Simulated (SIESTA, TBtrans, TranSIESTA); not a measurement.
# C3 chain between two Sb chains (relaxed at zero bias, lead layers held): electron transport, part 3 of 4

How does C3 chain between two Sb chains (relaxed at zero bias, lead layers held) carry current as the voltage rises? The current runs along the third cell vector; the first and last atoms are layers of the leads.

SIESTA 5.4.2, TranSIESTA 5.4.2 and TBtrans 5.4.2; PBEsol, numerical atomic orbitals (SZP), PseudoDojo norm-conserving files converted to PSML; Green functions with half-infinite leads (the session's first sound run).

So far, transmission at the Fermi level: step 5 (T(E) at 0 V, case first run) 2.00. Also open channels of the lead: step 5 3.00.

### Step 6. The open system under bias, bias -0.3 V

This step: PBEsol, numerical atomic orbitals (SZP), PseudoDojo norm-conserving files converted to PSML; open system by non-equilibrium Green functions (TranSIESTA 5.4.2).

The lower lead's level is set to -0.15 eV and the upper one's to +0.15 eV. The run starts from the density of the voltage before, since a large jump in bias often fails to converge.

The input, DEV.fdf:

```
SystemLabel DEV
NumberOfAtoms 13
NumberOfSpecies 2
%block ChemicalSpeciesLabel
  1 51 Sb
  2 6 C
%endblock ChemicalSpeciesLabel
LatticeConstant 1.0 Ang
%block LatticeVectors
  9.000000 0.000000 0.000000
  0.000000 9.000000 0.000000
  0.000000 0.000000 31.260000
%endblock LatticeVectors
AtomicCoordinatesFormat Ang
%block AtomicCoordinatesAndAtomicSpecies
  4.500000 4.500000 1.375000 1
  4.500000 4.500000 4.125000 1
  4.500000 4.500000 6.875000 1
  4.500000 4.500000 9.486083 1
  4.500000 4.500000 12.366490 1
  4.500000 4.500000 14.315277 2
  4.500000 4.500000 15.621592 2
  4.500000 4.500000 16.928646 2
  4.500000 4.500000 18.876703 1
  4.500000 4.500000 21.772519 1
  4.500000 4.500000 24.385000 1
  4.500000 4.500000 27.135000 1
  4.500000 4.500000 29.885000 1
%endblock AtomicCoordinatesAndAtomicSpecies
XC.Functional GGA
XC.Authors PBEsol
PAO.BasisSize SZP
PAO.EnergyShift 0.01 Ry
PAO.SplitNorm 0.15
Mesh.Cutoff 250 Ry
ElectronicTemperature 300 K
Spin non-polarized
MaxSCFIterations 120
SCF.MustConverge true
SCF.DM.Tolerance 0.002
SCF.H.Tolerance 0.03 eV
TS.SCF.DM.Tolerance 0.0001
TS.SCF.H.Tolerance 3.675e-04 Ry
SCF.Mixer.Method Pulay
SCF.Mixer.Weight 0.1
SCF.Mixer.History 4
WriteMullikenPop 1
%block kgrid.MonkhorstPack
  1 0 0 0.0
  0 1 0 0.0
  0 0 5 0.0
%endblock kgrid.MonkhorstPack
%block TS.Elecs
  Left
  Right
%endblock TS.Elecs
%block TS.Elec.Left
  HS ELEC.TSHS
  DM-init bulk
  chemical-potential Left
  semi-inf-direction -A3
  electrode-position 1
  bulk true
  Eta 0.0001 eV
  Out-of-core true
  tbt.Out-of-core false
%endblock TS.Elec.Left
%block TS.Elec.Right
  HS ELEC.TSHS
  DM-init bulk
  chemical-potential Right
  semi-inf-direction +A3
  electrode-position end -1
  bulk true
  Eta 0.0001 eV
  Out-of-core true
  tbt.Out-of-core false
%endblock TS.Elec.Right
%block TS.ChemPots
  Left
  Right
%endblock TS.ChemPots
%block TS.ChemPot.Left
  mu V/2
  contour.eq
    begin
      C-Left
      T-Left
    end
%endblock TS.ChemPot.Left
%block TS.Contour.C-Left
  part circle
  from -50.0 eV + V/2 to -10 kT + V/2
  points 25
  method g-legendre
%endblock TS.Contour.C-Left
%block TS.Contour.T-Left
  part tail
  from prev to inf
  points 10
  method g-fermi
%endblock TS.Contour.T-Left
%block TS.ChemPot.Right
  mu -V/2
  contour.eq
    begin
      C-Right
      T-Right
    end
%endblock TS.ChemPot.Right
%block TS.Contour.C-Right
  part circle
  from -50.0 eV - V/2 to -10 kT - V/2
  points 25
  method g-legendre
%endblock TS.Contour.C-Right
%block TS.Contour.T-Right
  part tail
  from prev to inf
  points 10
  method g-fermi
%endblock TS.Contour.T-Right
TS.Elecs.Neglect.Principal true
TS.Contours.Eq.Pole 2.5 eV
%block TS.Contours.nEq
  neq
%endblock TS.Contours.nEq
%block TS.Contour.nEq.neq
  part line
  from -|V|/2 - 5 kT to |V|/2 + 5 kT
  delta 0.02 eV
  method mid-rule
%endblock TS.Contour.nEq.neq
SaveElectrostaticPotential true
DM.UseSaveDM true
SolutionMethod transiesta
TS.Voltage -0.3 eV
TS.SCF.dQ.Converge false
TS.Contours.nEq.Eta 0.005 eV
```

Launch:

```
> OMP_NUM_THREADS=1 mpirun -n 2 siesta DEV.fdf > main.scf-0.3.out
```

Log:

```text
[set-up: chosen lines alone; mixer, timer, moment and ruler lines and repeats of a warning are left out throughout]
                           *  WELCOME TO SIESTA  *
reinit: Reading from file DEV.fdf
reinit: System Label: DEV
Semicore shell(s) with 10 electrons included in the valence for Sb
# WARNING: This information might be incomplete!
siesta: System type = chain
initatomlists: Number of atoms, orbitals, and projectors:     13   167   204
redata: Spin configuration                          = none
redata: Mesh Cutoff                                 =   250.0000 Ry
redata: Max. number of SCF Iter                     =      120
Total number of electrons:   162.000000
siesta: k-grid: Number of k-points = 3
ts: Voltage                                         =   -0.3000 Volts
ts: Electronic temperature                          =  300.000000 K
ts: Solution method                                 =    BTD
ts:           >> Electrodes <<
ts: >> Left
ts:   Semi-infinite direction for electrode         = negative wrt. E3
ts:   Chemical shift                                =   -0.150000 eV
ts:   Electronic temperature                        =  300.000000 K
ts:   Bulk H, S in electrode region                 =    T
ts: >> Right
ts:   Semi-infinite direction for electrode         = positive wrt. E3
ts:   Chemical shift                                =    0.150000 eV
ts:   Electronic temperature                        =  300.000000 K
ts:   Bulk H, S in electrode region                 =    T
ts:            >> Residual contour <<
ts:    Number of poles                              =   16
ts:    Number of poles                              =   16
ts:          >> Equilibrium contour <<
ts:         >> non-Equilibrium contour <<
 Left principal cell is perfect!
 Right principal cell is perfect!
Attempting to read DM, EDM from TSDE file... Succeeded...
                     *  WELCOME TO TRANSIESTA  *
InitMesh: MESH = 90 x 90 x 300 = 2430000
InitMesh: Mesh cutoff (required, used) =   250.000   254.546 Ry
[...]
transiesta: Charge distribution, target =    162.00000
Total charge                  [Q]  :    162.12373
Device                        [D]  :     70.99820
Left                          [E1] :    44.13194
Left                 / device [C1] :     0.99558
Right                         [E2] :    44.13194
Right                / device [C2] :     0.99800
Other                         [O]  :      0.86806
Excess charge                [dQ]  :  1.23730E-01
ts-q:         D        E1        C1        E2        C2         dQ
ts-q:    70.964    44.132     0.982    44.132     1.007  0.857E-01
[...]
iscf     Eharris(eV)        E_KS(eV)     FreeEng(eV)     dDmax    Ef(eV) dHmax(eV)
ts-scf:    1   -30705.015168   -30705.292607   -30705.292607  0.038935 -4.580451  0.418243
ts-q:    71.069    44.132     0.990    44.132     1.006  0.197E+00
ts-scf:    2   -30706.373390   -30705.858125   -30705.858125  0.018445 -4.580451  0.533230
ts-q:    70.998    44.132     0.989    44.132     1.003  0.122E+00
ts-scf:    3   -30705.104953   -30705.479883   -30705.479883  0.008961 -4.580451  0.080040
ts-q:    70.999    44.132     0.991    44.132     1.001  0.123E+00
ts-scf:    4   -30705.499056   -30705.489940   -30705.489940  0.003403 -4.580451  0.069337
ts-q:    70.997    44.132     0.992    44.132     1.000  0.122E+00
ts-scf:    5   -30705.480853   -30705.485174   -30705.485174  0.000667 -4.580451  0.038237
ts-q:    70.997    44.132     0.993    44.132     1.000  0.122E+00
ts-scf:    6   -30705.490886   -30705.488033   -30705.488033  0.000681 -4.580451  0.024424
ts-q:    70.998    44.132     0.994    44.132     0.999  0.123E+00
ts-scf:    7   -30705.502807   -30705.495453   -30705.495453  0.000733 -4.580451  0.013177
ts-q:    70.997    44.132     0.994    44.132     0.999  0.122E+00
ts-scf:    8   -30705.483587   -30705.489442   -30705.489442  0.000174 -4.580451  0.009858
ts-q:    70.997    44.132     0.994    44.132     0.999  0.122E+00
ts-scf:    9   -30705.495512   -30705.492514   -30705.492514  0.000238 -4.580451  0.009213
ts-q:    70.997    44.132     0.995    44.132     0.998  0.122E+00
ts-scf:   10   -30705.493778   -30705.493119   -30705.493119  0.000573 -4.580451  0.003556
ts-q:    70.997    44.132     0.995    44.132     0.998  0.122E+00
ts-scf:   11   -30705.492966   -30705.493050   -30705.493050  0.000045 -4.580451  0.002866
SCF Convergence by DM+H criterion
max |DM_out - DM_in|         :     0.0000449524
max |H_out - H_in|      (eV) :     0.0028663686
     Q(TS) - Q(dev)          :     0.1222861158
SCF cycle converged after 11 iterations
[...]
siesta: E_KS(eV) =           -25156.2310
[...]
Max    1.156421    constrained
[...]
Max    1.156421    constrained
[...]
transiesta: Charge distribution, target =    162.00000
Total charge                  [Q]  :    162.12229
Device                        [D]  :     70.99723
Left                          [E1] :    44.13194
Left                 / device [C1] :     0.99496
Right                         [E2] :    44.13194
Right                / device [C2] :     0.99816
Other                         [O]  :      0.86806
Excess charge                [dQ]  :  1.22286E-01
[...]
siesta: Final energy (eV):
siesta:  Band Struct. =   -3896.232838
siesta:       Kinetic =   14765.034075
siesta:       Hartree =   16848.267004
siesta:         Edftu =       0.000000
siesta:       Eso     =       0.000000
siesta:    Ext. field =       0.000000
siesta:         Exch. =   -5884.230731
siesta:         Corr. =    -390.784653
siesta:     Bulk bias =       0.000000
siesta:   Exch.-corr. =   -6275.015384
siesta:  Ion-electron =  -48433.691660
siesta:       Ion-ion =   -2060.825000
siesta:       Ekinion =       0.000000
siesta: D3 dispersion =       0.000000
siesta:         Total =  -25156.230965
ts:         E-dN  =       0.081771
ts:     Band Stru =   -1662.875673
ts:       Kinetic =    6095.443064
ts:      Ion-elec =  -45313.362733
ts:         Total =  -30705.493050
siesta:         Fermi =      -4.580451
siesta: Atomic forces (eV/Ang):
siesta:      1    0.000000    0.000000    0.071096
siesta:      2   -0.000000    0.000000   -0.253077
siesta:      3   -0.000000   -0.000000   -0.361222
siesta:      4   -0.000000    0.000000    0.384090
siesta:      5   -0.000000    0.000000   -1.049365
siesta:      6    0.000000    0.000000   -1.156421
siesta:      7    0.000000    0.000000   -0.075915
siesta:      8   -0.000000   -0.000000    1.128935
siesta:      9    0.000000   -0.000000    1.025269
siesta:     10   -0.000000    0.000000    0.073058
siesta:     11    0.000000    0.000000   -0.104952
siesta:     12    0.000000   -0.000000    0.223271
siesta:     13   -0.000000    0.000000    0.138454
siesta: ----------------------------------------
siesta:    Tot   -0.000000    0.000000    0.043220
[...]
WARNING: BASIS_ENTHALPY and BASIS_HARRIS_ENTHALPY files are deprecated. They will be removed in future releases.
[...]
Mulliken Atomic Populations:
Atom #   charge [q] valence [e]  Species
     1    -0.000000   15.000000  Sb
     2     0.002493   14.997507  Sb
     3    -0.065944   15.065944  Sb
     4     0.031370   14.968630  Sb
     5     0.428042   14.571958  Sb
     6    -0.384446    4.384446  C
     7    -0.147236    4.147236  C
     8    -0.384649    4.384649  C
     9     0.432431   14.567569  Sb
    10     0.030704   14.969296  Sb
    11    -0.067537   15.067537  Sb
    12     0.002486   14.997514  Sb
    13    -0.000000   15.000000  Sb
--------------------
 Total    -0.122286
[...]
dhscf: Vacuum level (max, mean) =    0.862516    0.211550 eV
[...]
Job completed
Job completed
```

The job ended after 18 s (2 MPI ranks of Arm Neoverse V1, shared host; peak memory 0.65 GiB).

This step gave:

```
excess charge of the open region : 0.122 e
```

Electrostatic, mean over the points within 1.5 Å of the atoms' projections. The potential energy less that at 0 V, bias -0.3 V by z:

z (Å), potential energy less that at 0 V, bias -0.3 V (eV) and a bar from the least value:
```
        0     -0.150 
        1     -0.142 #
        2     -0.134 ##
        3     -0.126 ##
        4     -0.119 ###
        5     -0.114 ####
        6     -0.113 ####
        7     -0.125 ###
        8     -0.133 ##
        9     -0.059 #########
       10     -0.054 ##########
       11     -0.042 ###########
       12     -0.021 #############
       13     -0.019 #############
       14     -0.025 #############
       15     -0.007 ##############
       16     -0.004 ###############
       17      0.010 ################
       18      0.008 ################
       19     -0.005 ###############
       20      0.002 ###############
       21      0.054 ####################
       22      0.053 ####################
       23      0.130 ############################
       24      0.125 ############################
       25      0.110 ##########################
       26      0.111 ##########################
       27      0.117 ###########################
       28      0.124 ############################
       29      0.132 ############################
       30      0.140 #############################
       31      0.149 ##############################
```

The open region is not held to a fixed charge; it ends 0.12 electron over neutrality, which is much: levels can be shifted. Over a third of the bias falls in the electrode layers or within 2 Å of them; a longer scattering region was not tried.

### Step 7. Transmission and current under bias, bias -0.3 V

This step: PBEsol, numerical atomic orbitals (SZP), PseudoDojo norm-conserving files converted to PSML; open system by non-equilibrium Green functions (TBtrans 5.4.2).

The transmission is formed anew from the Hamiltonian under bias, and the current is its integral weighted by the difference of the leads' Fermi functions.

The input, TBT.fdf:

```
TS.Voltage -0.3 eV
%block TBT.k
  1 0 0 0.0
  0 1 0 0.0
  0 0 1 0.0
%endblock TBT.k
%block TBT.Contour.line
  from -2.0125 eV to 2.0125 eV
  delta 0.025 eV
  method mid-rule
%endblock TBT.Contour.line
TBT.T.Bulk true
TBT.DOS.Gf true
TBT.T.Eig 3
TBT.Elecs.Eta 0.0001 eV
TBT.DOS.A true
TBT.Current.Orb true
%include DEV.fdf
```

Launch:

```
> OMP_NUM_THREADS=1 mpirun -n 2 tbtrans TBT.fdf > main.tbt-0.3.out
```

Log:

```text
[set-up: chosen lines alone; mixer, timer, moment and ruler lines and repeats of a warning are left out throughout]
                           *  WELCOME TO TBtrans  *
reinit: Reading from file TBT.fdf
reinit: System Label: DEV
tbt: Number of transport k-points = 1
tbt: Electronic temperature (reference)             =  300.0000 K
tbt: Voltage                                        =   -0.3000 Volts
tbt:           >> Electrodes <<
tbt: >> Left
tbt:   Chemical shift                               =   -0.150000 eV
tbt:   Electronic temperature                       =  300.000000 K
tbt:   Electrode self-energy imaginary Eta          =  0.1000E-03 eV
tbt: >> Right
tbt:   Chemical shift                               =    0.150000 eV
tbt:   Electronic temperature                       =  300.000000 K
tbt:   Electrode self-energy imaginary Eta          =  0.1000E-03 eV
ts:              >> TBtrans contour <<
 Left principal cell is perfect!
 Right principal cell is perfect!
Region (7): [A]-device
  [ 4 -- 10 ]
  [ 1 -- 3 ]
  [ 4 -- 5 ]
  [ 11 -- 13 ]
  [ 9 -- 10 ]
Region (3): [TRI] device region
tbt: [memory] sum of electrode and sparse: 531.402 kB
tbt: Estimated file size of DEV.TBT.nc: 3.016 MB
[...]
Currents (ensure entire Fermi function window):
Left -> Right, V [V] / I [A]: -.300000     V / -.226777E-04 A
Left -> Right, V [V] / P [W]: -.300000     V / -.337379E-05 W
```

Run time: 1.6 s. Hardware: 2 MPI ranks; peak memory 0.18 GiB.

This step gave:

| Item | Value |
| --- | --- |
| transmission at the Fermi level | 1.996 |
| current | -4.54e-5 A, both spins |

One spin; bias -0.3 V. Transmission against energy, zero at the mean Fermi level:

```csv
energy (eV),transmission
-2.000,0.0104
-1.900,0.0103
-1.800,0.0102
-1.700,0.0102
-1.600,0.0106
-1.500,0.0107
-1.400,0.996
-1.350,1.05
-1.300,1.03
-1.200,0.935
-1.100,0.860
-1.000,0.820
-0.900,0.818
-0.800,0.854
-0.700,0.928
-0.600,1.04
-0.500,1.21
-0.400,1.41
-0.300,1.64
-0.200,1.85
-0.100,1.98
-0.025,2.00
0.000,2.00
0.100,1.92
0.200,1.79
0.300,1.66
0.400,1.55
0.500,1.47
0.600,1.43
0.700,1.42
0.800,1.43
0.900,1.48
1.000,1.55
1.100,1.63
1.200,1.72
1.300,1.80
1.400,1.86
1.500,1.89
1.525,1.89
1.600,1.88
1.700,1.82
1.800,1.53
1.900,0.00704
2.000,0.00569
```

The current is -45.4 μA for both spins, so I/V is 1.95 G0. TBtrans prints one spin, half of that. By hand: Landauer's sum over the window from -0.15 to 0.15 eV: T at five even points is 1.93, 1.99, 2.00, 1.94, 1.86, Simpson's rule gives a mean of 1.96, and I ≈ 77.48 µS × 1.96 × -0.3 V = -45.6 μA, with sharp Fermi edges.

### Step 8. The open system under bias, bias -0.6 V

This step: PBEsol, numerical atomic orbitals (SZP), PseudoDojo norm-conserving files converted to PSML; open system by non-equilibrium Green functions (TranSIESTA 5.4.2).

The bias moves on to -0.6 V from the last converged density.

DEV.fdf: that of step 6 with these lines changed.

```diff
@@ -136,3 +136,3 @@
 SolutionMethod transiesta
-TS.Voltage -0.3 eV
+TS.Voltage -0.6 eV
 TS.SCF.dQ.Converge false
```

Launch:

```
> OMP_NUM_THREADS=1 mpirun -n 2 siesta DEV.fdf > main.scf-0.6.out
```

Log:

```text
[...]
initatomlists: Number of atoms, orbitals, and projectors:     13   167   204
siesta: k-grid: Number of k-points = 3
ts: Voltage                                         =   -0.6000 Volts
Attempting to read DM, EDM from TSDE file... Succeeded...
InitMesh: MESH = 90 x 90 x 300 = 2430000
[...]
iscf     Eharris(eV)        E_KS(eV)     FreeEng(eV)     dDmax    Ef(eV) dHmax(eV)
[...]
ts-scf:   10   -30705.319078   -30705.317350   -30705.317350  0.000560 -4.580451  0.003335
ts-q:    70.997    44.132     0.994    44.132     0.995  0.119E+00
[...]
ts-q:    70.997    44.132     0.995    44.132     0.995  0.119E+00
ts-scf:   13   -30705.317312   -30705.317503   -30705.317503  0.000066 -4.580451  0.000780
[...]
SCF Convergence by DM+H criterion
max |DM_out - DM_in|         :     0.0000663404
max |H_out - H_in|      (eV) :     0.0007796655
     Q(TS) - Q(dev)          :     0.1189059684
SCF cycle converged after 13 iterations
Total charge                  [Q]  :    162.11891
Excess charge                [dQ]  :  1.18906E-01
siesta:         Total =  -25156.055418
siesta:         Fermi =      -4.580451
dhscf: Vacuum level (max, mean) =    0.848467    0.203871 eV
Job completed
```

Elapsed: 20 s, on 2 MPI ranks; peak memory 0.7 GiB.

The potential energy less that at 0 V, bias -0.6 V oscillates, so the rows of the table below give means over windows of 2 Å about each position, cut where the curve ends. Its maxima inside the range that stand out by 2 % of the span (Å: eV): 5.6: -0.228, 9.5: -0.0944, 12.7: -0.0459, 17.4: 0.0244, 23.2: 0.267. Its minima: 7.7: -0.273, 10.4: -0.150, 13.9: -0.0601, 19.5: -0.0331, 25.1: 0.214.

Electrostatic, mean over the points within 1.5 Å of the atoms' projections. Table of potential energy less that at 0 V, bias -0.6 V by z; means over each step:

z (Å), potential energy less that at 0 V, bias -0.6 V (eV) and a bar from the least value:
```
        0     -0.292 
        2     -0.268 #
        4     -0.241 ###
        6     -0.233 ###
        8     -0.237 ###
       10     -0.123 #########
       12     -0.064 ############
       14     -0.044 #############
       16     -0.016 ##############
       18      0.001 ###############
       20      0.012 ################
       22      0.159 ########################
       24      0.240 ############################
       26      0.220 ###########################
       28      0.248 ############################
       30      0.281 ##############################
```

The open region is not held to a fixed charge; it ends 0.12 electron over neutrality, which is much: levels can be shifted. Over a third of the bias falls in the electrode layers or within 2 Å of them; a longer scattering region was not tried.

### Step 9. Transmission and current under bias, bias -0.6 V

This step: PBEsol, numerical atomic orbitals (SZP), PseudoDojo norm-conserving files converted to PSML; open system by non-equilibrium Green functions (TBtrans 5.4.2).

TBT.fdf: that of step 7 with these lines changed.

```diff
@@ -1,2 +1,2 @@
-TS.Voltage -0.3 eV
+TS.Voltage -0.6 eV
 %block TBT.k
```

Launch:

```
> OMP_NUM_THREADS=1 mpirun -n 2 tbtrans TBT.fdf > main.tbt-0.6.out
```

Log:

```text
[set-up: chosen lines alone; mixer, timer, moment and ruler lines and repeats of a warning are left out throughout]
                           *  WELCOME TO TBtrans  *
reinit: Reading from file TBT.fdf
reinit: System Label: DEV
tbt: Number of transport k-points = 1
tbt: Electronic temperature (reference)             =  300.0000 K
tbt: Voltage                                        =   -0.6000 Volts
tbt:           >> Electrodes <<
tbt: >> Left
tbt:   Chemical shift                               =   -0.300000 eV
tbt:   Electronic temperature                       =  300.000000 K
[...]
tbt:   Electronic temperature                       =  300.000000 K
tbt:   Electrode self-energy imaginary Eta          =  0.1000E-03 eV
ts:              >> TBtrans contour <<
 Left principal cell is perfect!
 Right principal cell is perfect!
Region (7): [A]-device
  [ 4 -- 10 ]
  [ 1 -- 3 ]
  [ 4 -- 5 ]
  [ 11 -- 13 ]
  [ 9 -- 10 ]
Region (3): [TRI] device region
tbt: [memory] sum of electrode and sparse: 531.402 kB
tbt: Estimated file size of DEV.TBT.nc: 3.016 MB
[...]
Currents (ensure entire Fermi function window):
Left -> Right, V [V] / I [A]: -.600000     V / -.432540E-04 A
Left -> Right, V [V] / P [W]: -.600000     V / -.127764E-04 W
```

Elapsed: 1.6 s, on 2 MPI ranks; peak memory 0.18 GiB.

One spin; bias -0.6 V. The transmission by energy, zero at the mean Fermi level:

```csv
energy (eV),transmission
-2.000,0.0103
-1.800,0.0101
-1.600,0.0101
-1.400,0.00966
-1.200,1.02
-1.000,0.903
-0.800,0.920
-0.600,1.11
-0.400,1.49
-0.200,1.90
-0.075,2.00
0.000,1.98
0.200,1.75
0.400,1.53
0.600,1.43
0.800,1.45
1.000,1.58
1.200,1.73
1.375,1.79
1.400,1.79
1.600,1.57
1.800,0.00622
2.000,0.00526
```

The current is -86.5 μA for both spins, so I/V is 1.86 G0. TBtrans prints one spin, half of that.

[end of part 3 of 4]

[Logs are printed without paths, hosts, clocks, repeated set-up lines and the standing remarks that a program may print on its own settings, such as how far it seeks lower states.]

[Hosts, paths, dates, database ids (printed as entryN), source tags and the programs' standing remarks are cut or masked in the printed files.]

[The hand estimate by Mott's formula is printed only where it lies within 25 % of the full integral.]
